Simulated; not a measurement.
**C on Ca(110): change of the work function**

How does C on the longbridge site change the work function of Ca(110) as the layer fills?

Program: an electronic-structure code. Level of theory: plane-wave DFT, PBE, built-in PAW, in the first sound run; inputs show where later runs differ. Results are calculated unless marked as measured.

### 1. Starting point

The cell holds 5 atoms: 5 Ca. Cell: a = 5.580 Å, b = 3.946 Å, c = 25.891 Å, α = 90.0°, β = 90.0°, γ = 90.0°. Vacuum lies along c.

### 2. The clean slab

The bare slab comes first, as the zero from which every change is counted. The two lowest layers are held at bulk places and the upper ones relax. The dipole correction removes the false field that a one-sided slab makes across the periodic vacuum, so each face gets a flat vacuum level of its own.

input.yaml reads:

```yaml
crystal:
  lattice:
    - [5.58, 0.0, 0.0]
    - [0.0, 3.945655839, 0.0]
    - [0.0, 0.0, 25.891311678]
  atoms:
    - { symbol: Ca, position: [0.0, 0.0, 0.3476069545] }
    - { symbol: Ca, position: [0.5, 0.5, 0.4238034772] }
    - { symbol: Ca, position: [0.0, 0.0, 0.5] }
    - { symbol: Ca, position: [0.5, 0.5, 0.5761965228] }
    - { symbol: Ca, position: [0.0, 0.0, 0.6523930455] }
kpoints:
  mp_grid: { grid: [6, 8, 1] }
hamiltonian:
  xc: pbe
scf:
  occupations: { method: fermi_dirac, width: 0.1 }
  convergence: { dr2_threshold: 1.0e-08 }
efield:
  axis: 3
  dipole_correction: true
  ramp_position: 0.97
  ramp_width: 0.06
relax:
  f_tol: 0.02
  max_steps: 60
  constraints: [{ sites: [0, 1] }]
output:
  write_potential: true
  write_density: true
  volumetric_format: npy
```

The run is started by

```
> dft run input.yaml --threads 4 --pin off --max-ram 12288MiB --backend cpu --events-out ev --progress --plain --runs-dir out
```

Numbers of over 12 decimals in the logs are rounded to 6 here.

What it wrote:

```text
Engine: dft, aarch64-unknown-linux-gnu
Pseudopotentials: kind: paw
Pseudopotential: Ca, paw, valence charge 10, recommended cutoff 420 eV (normal), Ca.paw
Functional definition: PBE
  parameter kappa = 0.804
  parameter beta = 0.066725
  exchange = pbe_x(kappa = kappa, mu = beta*pi^2/3)
  correlation = pbe_c(beta = beta)
Crystal: 5 atoms, lattice volume = 570.043 Å³
Basis set: ecut = 420 eV, 11193 PW (Γ), exchange–correlation on 80×54×360 points (8 copies of the dense FFT grid, shifted against one another)
Bands: 30, of which v1, the nominal top of the filled ones, is band 25 counted from 1 (24 counted from 0)
Symmetry: 4 space group operations
k-points: 20 of 48
Non-local potential: Ca, projectors of the file, l = 0: 3, l = 1: 2, l = 2: 2
PAW form: soft (Blöchl's): semilocal exchange-correlation on the pseudo side does not see the compensation charge
PAW one-centre angular grid: Ca, 110 points (default); XC on 64 Gauss nodes
Initial density: superposition of atomic densities (neutral atoms: chi_scale 0, normalization atom), corrected by the library's trained network
Initial wavefunctions: pseudopotential atomic-orbital guess
Functional: x = pbe(κ = 0.804, μ = 0.219515), c = pbe(β = 0.066725)
SCF iter   1: F=—  HF=-9082.945753 eV  |F-HF|=—  |Δ(HF+E_count)|=         —  Δρ=1.44e-3  dr2=3.35e-1  ethr=1.77e-3  p=-0.000 e·Å  D=-3.35e-15 V/Å  ΔV_dip=0.00 eV  dr2_dipole=1.39e-9  V_vac-E_F(+/−)=2.55/2.55 eV  ⟨swp⟩=14.2  Hψ=8398  notcnv=0
efield: sawtooth ramp at fractional position 0.9700 (set: `efield.ramp_position`, or a place that a band, a saddle search or an elastic batch's reference lends), width 0.0600; the density the first Hamiltonian is built on has a dipole p = -0.000 e·Å; the dipole correction subtracts the counter field D = -3.35e-15 V/Å, which shifts the + side's vacuum level by +0.00 eV against the − side's; the planar-averaged density in the ramp window peaks in size at 8.7e-6 e/Å³
automatic band count: the SCF goes on with 35 bands, as 30 were too few: the levels above may hold too much charge
preconditioner: auto → LDOS  [metal: Δε(μ)=0.015 eV  Ē_g=2.183 eV  σ=0.100 eV  W_gap=0.04  n_scr=50 (ndim 8)  ℏωp=4.9 eV  f_vac=0.526  D(μ)=7.09/eV (n_scr^D=30)  β→1.0]
SCF iter   2: F=—  HF=-9082.928914 eV  |F-HF|=—  |Δ(HF+E_count)|=   1.68e-2  Δρ=6.44e-4  dr2=4.91e-3  ethr=6.71e-4  p=-0.000 e·Å  D=-4.21e-7 V/Å  ΔV_dip=0.00 eV  dr2_dipole=2.28e-10  V_vac-E_F(+/−)=2.77/2.77 eV  ⟨swp⟩=2.6  Hψ=931  notcnv=0
SCF iter   3: F=—  HF=-9082.929913 eV  |F-HF|=—  |Δ(HF+E_count)|=   9.99e-4  Δρ=4.50e-4  dr2=3.73e-3  ethr=9.82e-6  p=-0.000 e·Å  D=-6.53e-7 V/Å  ΔV_dip=0.00 eV  dr2_dipole=3.50e-10  V_vac-E_F(+/−)=2.78/2.78 eV  ⟨swp⟩=2.1  Hψ=1139  notcnv=0
SCF iter   4: F=—  HF=-9082.929520 eV  |F-HF|=—  |Δ(HF+E_count)|=   3.94e-4  Δρ=8.23e-5  dr2=7.04e-4  ethr=7.47e-6  p=-0.000 e·Å  D=-3.68e-8 V/Å  ΔV_dip=0.00 eV  dr2_dipole=1.68e-12  V_vac-E_F(+/−)=2.80/2.80 eV  ⟨swp⟩=2.0  Hψ=885  notcnv=0
SCF iter   5: F=—  HF=-9082.929533 eV  |F-HF|=—  |Δ(HF+E_count)|=   1.33e-5  Δρ=2.80e-5  dr2=2.55e-5  ethr=1.41e-6  p=-0.000 e·Å  D=-1.19e-8 V/Å  ΔV_dip=0.00 eV  dr2_dipole=7.40e-13  V_vac-E_F(+/−)=2.82/2.82 eV  ⟨swp⟩=1.9  Hψ=737  notcnv=0
SCF iter   6: F=—  HF=-9082.929545 eV  |F-HF|=—  |Δ(HF+E_count)|=   1.21e-5  Δρ=9.64e-6  dr2=1.16e-6  ethr=5.09e-8  p=0.000 e·Å  D=2.70e-8 V/Å  ΔV_dip=-0.00 eV  dr2_dipole=8.15e-12  V_vac-E_F(+/−)=2.82/2.82 eV  ⟨swp⟩=2.3  Hψ=907  notcnv=0
SCF iter   7: F=—  HF=-9082.929577 eV  |F-HF|=—  |Δ(HF+E_count)|=   3.21e-5  Δρ=5.03e-6  dr2=1.56e-7  ethr=2.32e-9  p=-0.000 e·Å  D=-2.57e-8 V/Å  ΔV_dip=0.00 eV  dr2_dipole=8.50e-13  V_vac-E_F(+/−)=2.82/2.82 eV  ⟨swp⟩=2.5  Hψ=1096  notcnv=0
SCF iter   8: F=—  HF=-9082.929577 eV  |F-HF|=—  |Δ(HF+E_count)|=   6.73e-9  Δρ=1.12e-6  dr2=1.78e-8  ethr=3.12e-10  p=-0.000 e·Å  D=-2.70e-9 V/Å  ΔV_dip=0.00 eV  dr2_dipole=4.01e-15  V_vac-E_F(+/−)=2.82/2.82 eV  ⟨swp⟩=2.1  Hψ=1176  notcnv=0
SCF iter   9: F=-9082.929577 eV  HF=-9082.929577 eV  |F-HF|=2.11e-10  |Δ(HF+E_count)|=   5.59e-9  Δρ=3.75e-7  dr2=1.76e-9  ethr=2.00e-11  p=-0.000 e·Å  D=-2.14e-9 V/Å  ΔV_dip=0.00 eV  dr2_dipole=6.39e-15  V_vac-E_F(+/−)=2.82/2.82 eV  ⟨swp⟩=10.3  Hψ=4435  notcnv=0
SCF 1 converged in 9 iterations: F = -9082.929577 eV  dr2 = 1.76e-9
  greatest PAW one-centre occupation: 0.996 electrons in one spin orbital (limit 2), on the Ca atom at site 4 (counted from 0), in its partial waves of l = 0
relax step   1: F+E_penalty+E_count = -9082.92957732 eV  Δ(F+E_penalty+E_count) = +0.000e0 eV  max|allowed force component| = 1.173e-1 eV/Å  Δτ_max = 0.0000 Å  (9 SCF iters, accepted)
Bands: 35, of which v1, the nominal top of the filled ones, is band 25 counted from 1 (24 counted from 0)
Initial density: handed on by an earlier stage of this run
Initial wavefunctions: those handed on with the density
iter 1 solved again at ethr=3.81e-4 eV; its pass at ethr=3.10e-3 eV (dr2=1.91e-1 eV) is discarded
SCF iter   1: F=—  HF=-9082.941491 eV  |F-HF|=—  |Δ(HF+E_count)|=         —  Δρ=8.65e-4  dr2=5.77e-2  ethr=3.81e-4  p=0.000 e·Å  D=6.10e-10 V/Å  ΔV_dip=-0.00 eV  dr2_dipole=1.03e-2  V_vac-E_F(+/−)=2.84/2.84 eV  ⟨swp⟩=1.0  Hψ=2761  notcnv=0
efield: sawtooth ramp at fractional position 0.9700 (set: `efield.ramp_position`, or a place that a band, a saddle search or an elastic batch's reference lends), width 0.0600; the density the first Hamiltonian is built on has a dipole p = 0.000 e·Å; the dipole correction subtracts the counter field D = 6.10e-10 V/Å, which shifts the + side's vacuum level by -0.00 eV against the − side's; the planar-averaged density in the ramp window peaks in size at 4.4e-7 e/Å³
eigensolver tolerance schedule: the retry pair's looser diagonalisation over-reported the residual by 2.31 of it (diagonalisation noise at 0.48 of the residual, at the tolerance the schedule requests for it); recorded, not acted on — ethr = c·dr2/N_el stays at c = 1.0e-1
preconditioner: auto → LDOS  [metal: Δε(μ)=0.023 eV  Ē_g=2.211 eV  σ=0.100 eV  W_gap=0.06  n_scr=50 (ndim 8)  ℏωp=4.9 eV  f_vac=0.527  D(μ)=7.11/eV (n_scr^D=30)  β→1.0]
SCF iter   2: F=—  HF=-9082.938960 eV  |F-HF|=—  |Δ(HF+E_count)|=   2.53e-3  Δρ=3.56e-4  dr2=2.57e-3  ethr=1.15e-4  p=0.004 e·Å  D=1.42e-3 V/Å  ΔV_dip=-0.04 eV  dr2_dipole=4.25e-4  V_vac-E_F(+/−)=2.79/2.82 eV  ⟨swp⟩=1.4  Hψ=719  notcnv=0
SCF iter   3: F=—  HF=-9082.938795 eV  |F-HF|=—  |Δ(HF+E_count)|=   1.66e-4  Δρ=1.77e-4  dr2=5.03e-4  ethr=5.13e-6  p=0.002 e·Å  D=5.07e-4 V/Å  ΔV_dip=-0.01 eV  dr2_dipole=1.27e-5  V_vac-E_F(+/−)=2.81/2.82 eV  ⟨swp⟩=2.0  Hψ=1081  notcnv=0
SCF iter   4: F=—  HF=-9082.938773 eV  |F-HF|=—  |Δ(HF+E_count)|=   2.19e-5  Δρ=5.85e-5  dr2=4.92e-5  ethr=1.01e-6  p=0.001 e·Å  D=2.69e-4 V/Å  ΔV_dip=-0.01 eV  dr2_dipole=1.29e-11  V_vac-E_F(+/−)=2.82/2.82 eV  ⟨swp⟩=2.0  Hψ=1076  notcnv=0
SCF iter   5: F=—  HF=-9082.938771 eV  |F-HF|=—  |Δ(HF+E_count)|=   1.42e-6  Δρ=1.44e-5  dr2=2.68e-6  ethr=9.83e-8  p=0.000 e·Å  D=1.29e-5 V/Å  ΔV_dip=-0.00 eV  dr2_dipole=1.17e-7  V_vac-E_F(+/−)=2.82/2.82 eV  ⟨swp⟩=2.1  Hψ=1180  notcnv=0
SCF iter   6: F=—  HF=-9082.938811 eV  |F-HF|=—  |Δ(HF+E_count)|=   3.92e-5  Δρ=4.02e-6  dr2=2.70e-7  ethr=5.36e-9  p=-0.000 e·Å  D=-5.62e-5 V/Å  ΔV_dip=0.00 eV  dr2_dipole=2.25e-8  V_vac-E_F(+/−)=2.83/2.82 eV  ⟨swp⟩=2.2  Hψ=1246  notcnv=0
SCF iter   7: F=—  HF=-9082.938811 eV  |F-HF|=—  |Δ(HF+E_count)|=   1.38e-7  Δρ=2.65e-6  dr2=4.66e-8  ethr=5.39e-10  p=-0.000 e·Å  D=-7.43e-5 V/Å  ΔV_dip=0.00 eV  dr2_dipole=9.88e-10  V_vac-E_F(+/−)=2.83/2.82 eV  ⟨swp⟩=2.0  Hψ=1158  notcnv=0
SCF iter   8: F=-9082.938811 eV  HF=-9082.938811 eV  |F-HF|=4.23e-9  |Δ(HF+E_count)|=   1.09e-8  Δρ=5.84e-7  dr2=3.00e-9  ethr=2.00e-11  p=-0.000 e·Å  D=-7.72e-5 V/Å  ΔV_dip=0.00 eV  dr2_dipole=5.85e-11  V_vac-E_F(+/−)=2.83/2.82 eV  ⟨swp⟩=10.3  Hψ=4476  notcnv=0
SCF 2 converged in 8 iterations: F = -9082.938811 eV  dr2 = 3.00e-9
relax step   2: F+E_penalty+E_count = -9082.93881064 eV  Δ(F+E_penalty+E_count) = -9.233e-3 eV  max|allowed force component| = 7.194e-2 eV/Å  Δτ_max = 0.0935 Å  (8 SCF iters, accepted)
SCF iter   1: F=—  HF=-9082.942941 eV  |F-HF|=—  |Δ(HF+E_count)|=         —  Δρ=1.10e-3  dr2=1.17e-1  ethr=1.82e-3  p=-0.000 e·Å  D=-7.72e-5 V/Å  ΔV_dip=0.00 eV  dr2_dipole=3.16e-2  V_vac-E_F(+/−)=2.84/2.84 eV  ⟨swp⟩=5.8  Hψ=2176  notcnv=0
efield: sawtooth ramp at fractional position 0.9700 (set: `efield.ramp_position`, or a place that a band, a saddle search or an elastic batch's reference lends), width 0.0600; the density the first Hamiltonian is built on has a dipole p = -0.000 e·Å; the dipole correction subtracts the counter field D = -7.72e-5 V/Å, which shifts the + side's vacuum level by +0.00 eV against the − side's; the planar-averaged density in the ramp window peaks in size at 4.0e-7 e/Å³
preconditioner: auto → LDOS  [metal: Δε(μ)=0.006 eV  Ē_g=2.233 eV  σ=0.100 eV  W_gap=0.01  n_scr=50 (ndim 8)  ℏωp=4.9 eV  f_vac=0.532  D(μ)=7.09/eV (n_scr^D=30)  β→1.0]
SCF iter   2: F=—  HF=-9082.943705 eV  |F-HF|=—  |Δ(HF+E_count)|=   7.64e-4  Δρ=5.52e-4  dr2=2.88e-2  ethr=2.34e-4  p=0.003 e·Å  D=8.38e-4 V/Å  ΔV_dip=-0.02 eV  dr2_dipole=1.12e-2  V_vac-E_F(+/−)=2.81/2.83 eV  ⟨swp⟩=1.4  Hψ=874  notcnv=0
SCF iter   3: F=—  HF=-9082.942840 eV  |F-HF|=—  |Δ(HF+E_count)|=   8.65e-4  Δρ=1.97e-4  dr2=2.04e-3  ethr=5.76e-5  p=0.000 e·Å  D=9.93e-5 V/Å  ΔV_dip=-0.00 eV  dr2_dipole=4.09e-4  V_vac-E_F(+/−)=2.83/2.83 eV  ⟨swp⟩=1.0  Hψ=700  notcnv=0
SCF iter   4: F=—  HF=-9082.942908 eV  |F-HF|=—  |Δ(HF+E_count)|=   6.82e-5  Δρ=1.67e-4  dr2=2.12e-4  ethr=4.08e-6  p=-0.000 e·Å  D=-7.83e-5 V/Å  ΔV_dip=0.00 eV  dr2_dipole=1.20e-7  V_vac-E_F(+/−)=2.82/2.82 eV  ⟨swp⟩=2.5  Hψ=1071  notcnv=0
SCF iter   5: F=—  HF=-9082.942847 eV  |F-HF|=—  |Δ(HF+E_count)|=   6.07e-5  Δρ=3.30e-5  dr2=6.01e-5  ethr=4.24e-7  p=-0.001 e·Å  D=-1.91e-4 V/Å  ΔV_dip=0.00 eV  dr2_dipole=1.80e-5  V_vac-E_F(+/−)=2.83/2.82 eV  ⟨swp⟩=2.0  Hψ=1035  notcnv=0
SCF iter   6: F=—  HF=-9082.942848 eV  |F-HF|=—  |Δ(HF+E_count)|=   3.11e-7  Δρ=1.30e-5  dr2=6.11e-6  ethr=1.20e-7  p=-0.001 e·Å  D=-2.51e-4 V/Å  ΔV_dip=0.01 eV  dr2_dipole=1.70e-6  V_vac-E_F(+/−)=2.83/2.82 eV  ⟨swp⟩=1.7  Hψ=715  notcnv=0
SCF iter   7: F=—  HF=-9082.942874 eV  |F-HF|=—  |Δ(HF+E_count)|=   2.68e-5  Δρ=3.32e-6  dr2=3.20e-7  ethr=1.22e-8  p=-0.001 e·Å  D=-2.73e-4 V/Å  ΔV_dip=0.01 eV  dr2_dipole=8.49e-8  V_vac-E_F(+/−)=2.83/2.82 eV  ⟨swp⟩=2.0  Hψ=853  notcnv=0
SCF iter   8: F=—  HF=-9082.942875 eV  |F-HF|=—  |Δ(HF+E_count)|=   8.50e-9  Δρ=1.78e-6  dr2=3.07e-8  ethr=6.39e-10  p=-0.001 e·Å  D=-2.79e-4 V/Å  ΔV_dip=0.01 eV  dr2_dipole=5.83e-9  V_vac-E_F(+/−)=2.83/2.82 eV  ⟨swp⟩=2.0  Hψ=1033  notcnv=0
SCF iter   9: F=-9082.942875 eV  HF=-9082.942875 eV  |F-HF|=1.11e-9  |Δ(HF+E_count)|=   2.19e-9  Δρ=4.11e-7  dr2=2.95e-9  ethr=2.00e-11  p=-0.001 e·Å  D=-2.78e-4 V/Å  ΔV_dip=0.01 eV  dr2_dipole=6.65e-10  V_vac-E_F(+/−)=2.83/2.82 eV  ⟨swp⟩=9.9  Hψ=4441  notcnv=0
SCF 3 converged in 9 iterations: F = -9082.942875 eV  dr2 = 2.95e-9
relax step   3: F+E_penalty+E_count = -9082.94287451 eV  Δ(F+E_penalty+E_count) = -4.064e-3 eV  max|allowed force component| = 7.870e-3 eV/Å  Δτ_max = 0.1251 Å  (9 SCF iters, accepted)
NSCF: frozen V_eff on 20 k-points
the band table was solved once a step of the walk had ended and its energy, with any forces and stress, was formed, with the checks that follow a solve (3835 applications of the Hamiltonian). They found nothing against the state; the energy, forces and stress were not computed again (output.eigenvalues in the input reference)
SCF converged after 9 iterations
Free energy (F): -9082.942875 eV
Harris-Foulkes:  -9082.942875 eV  (|F-HF|=1.11e-9)
Internal energy: -9082.713903 eV  (E = F + TS)
E sigma→0 (E₀):  -9082.828389 eV
Entropy (-TS):   -0.228971 eV (-45.794 meV/atom)
Fermi energy:    0.157371 eV
Dipole field:    D = -0.000258 V/Å  (p = -0.000812 e·Å, saw-weighted, corrected)
Work function:   Φ+ = 2.8308 eV   Φ− = 2.8241 eV
Levels:          The Fermi level and band energies are counted from a zero that moves with the ramp; work functions are not
--- Per-component energies (eV) ---
  E_band       = -1128.053395
  E_kinetic    = 1374.128374
  E_local      = -22117.673132  (includes V_loc(G=0)·N_el)
  E_nonlocal   = 318.292164
  E_hartree    = 10231.565209
  E_xc         = -677.057888
  E_vxc        = -843.691989  (∫ρ·V_xc dr)
  E_paw        = -4291.068654  (= ΣΔE_a)
  E_vpaw       = -322.234847  (= ΣTr[D̂ρ^β])
  E_aug_tail   = -0.000030  (compensation charges beyond the density's cutoff)
  E_efield     = 0.000000  (sawtooth field / dipole correction)
  E_vefield    = -0.001081  (∫n·V_field dr)
  E_ewald      = 6079.100054
  E_smearing   = -0.228971  (= −TS)
  E_closure    = -0.000000  (closes the sum)
  Σ components = -9082.942875   (vs F -9082.942875, Δ=0.00e0)
--- Forces (eV/Å), atoms counted from 1 ---
  atom   1  Ca     0.00000000     0.00000000     0.08068801
  atom   2  Ca     0.00000000     0.00000000    -0.08713774
  atom   3  Ca     0.00000000     0.00000000    -0.00400258
  atom   4  Ca     0.00000000     0.00000000     0.00257262
  atom   5  Ca     0.00000000     0.00000000     0.00786957
  max |Σ_I F_I| component: 1.01e-5 eV/Å
--- Band table (eV; the first three rows and the last of 20) ---
  k-point 0: bands = [... 21 lower, -2.7594, -1.5632, -0.3577, -0.0924, 0.4917, 0.4983, 0.8946, 0.9350, ... 6 higher]
  k-point 1: bands = [... 21 lower, -2.5940, -1.4105, -0.2359, 0.0251, 0.5605, 0.5662, 0.8564, 0.8912, ... 6 higher]
  k-point 2: bands = [... 21 lower, -2.1195, -0.9881, 0.0441, 0.2444, 0.6344, 0.6697, 0.7830, 0.8026, ... 6 higher]
  k-point 19: bands = [... 21 lower, -0.5275, -0.0663, -0.0013, 0.0744, 0.1058, 0.2670, 0.3973, 0.7676, ... 6 higher]
--- Relaxed structure (3 steps of the walk, 3 accepted, 0 SCFs on fresh bases) ---
  F+E_penalty+E_count = -9082.94287451 eV   max|allowed force component| = 7.870e-3 eV/Å
  atoms:
    - { symbol: Ca, position: [0.0, 0.0, 0.3476069545] }
    - { symbol: Ca, position: [0.5, 0.5, 0.423803] }
    - { symbol: Ca, position: [0.0, 0.0, 0.496849] }
    - { symbol: Ca, position: [0.5, 0.5, 0.571591] }
    - { symbol: Ca, position: [0.0, 0.0, 0.643953] }
```

The job ended after 26 s (4 threads of Arm Neoverse V2, shared host; peak memory 0.92 GiB).

Step by step:

```csv
step,energy less that of the first step (eV),largest force component (eV/Å)
1,0.0000,0.1173
2,-0.0092,0.0719
3,-0.0133,0.0079
```

Forces are held to the 4 operations that the run works with; a distortion that breaks them can't arise in this run.

The atoms that moved most (Å):

```csv
atom,dx,dy,dz,length
Ca5,0.000,0.000,-0.219,0.219
Ca4,0.000,0.000,-0.119,0.119
Ca3,0.000,0.000,-0.082,0.082
```

The relaxed structure:

```xyz
5
Lattice="5.5800 0.0000 0.0000 0.0000 3.9457 0.0000 0.0000 0.0000 25.8913" Properties=species:S:1:pos:R:3
Ca    0.0000    0.0000    9.0000
Ca    2.7900    1.9728   10.9728
Ca    0.0000    0.0000   12.8641
Ca    2.7900    1.9728   14.7993
Ca    0.0000    0.0000   16.6728
```

Numbers from this step:

* energy at zero smearing: -9082.8284 eV
* work function, upper face: 2.831 eV
* dipole along the normal: -8.12e-4 e·Å

Running mean over 1.973 Å of the planar mean; the ramp of the sawtooth is left out. The electron's electrostatic potential energy less the Fermi level by z:

```csv
z (Å),electron's electrostatic potential energy less the Fermi level (eV)
4,2.82
5,2.80
6,2.70
7,2.15
8,-0.381
9,-2.78
10,-2.93
11,-2.86
12,-3.08
13,-2.89
14,-2.90
15,-2.98
16,-3.29
17,-2.42
18,0.795
19,2.45
20,2.76
21,2.82
22,2.83
```

The relaxation took 3 steps and lowered the energy by 0.013 eV; the largest force on the free atoms ends at 0.0079 eV/Å.

The work function of the upper face is 2.83 eV.

(Part 1 of 5 ends here.)

[Logs are printed without paths, hosts, clocks, repeated set-up lines and the standing remarks that a program may print on its own settings, such as how far it seeks lower states.]

[Hosts, paths, dates, database ids (printed as entryN), source tags and the programs' standing remarks are cut or masked in the printed files.]

[Maps of the electrostatic potential energy from the program leave out the sawtooth potential of an applied field or a dipole correction, so their vacuum need not be flat; planar profiles and work functions include it.]
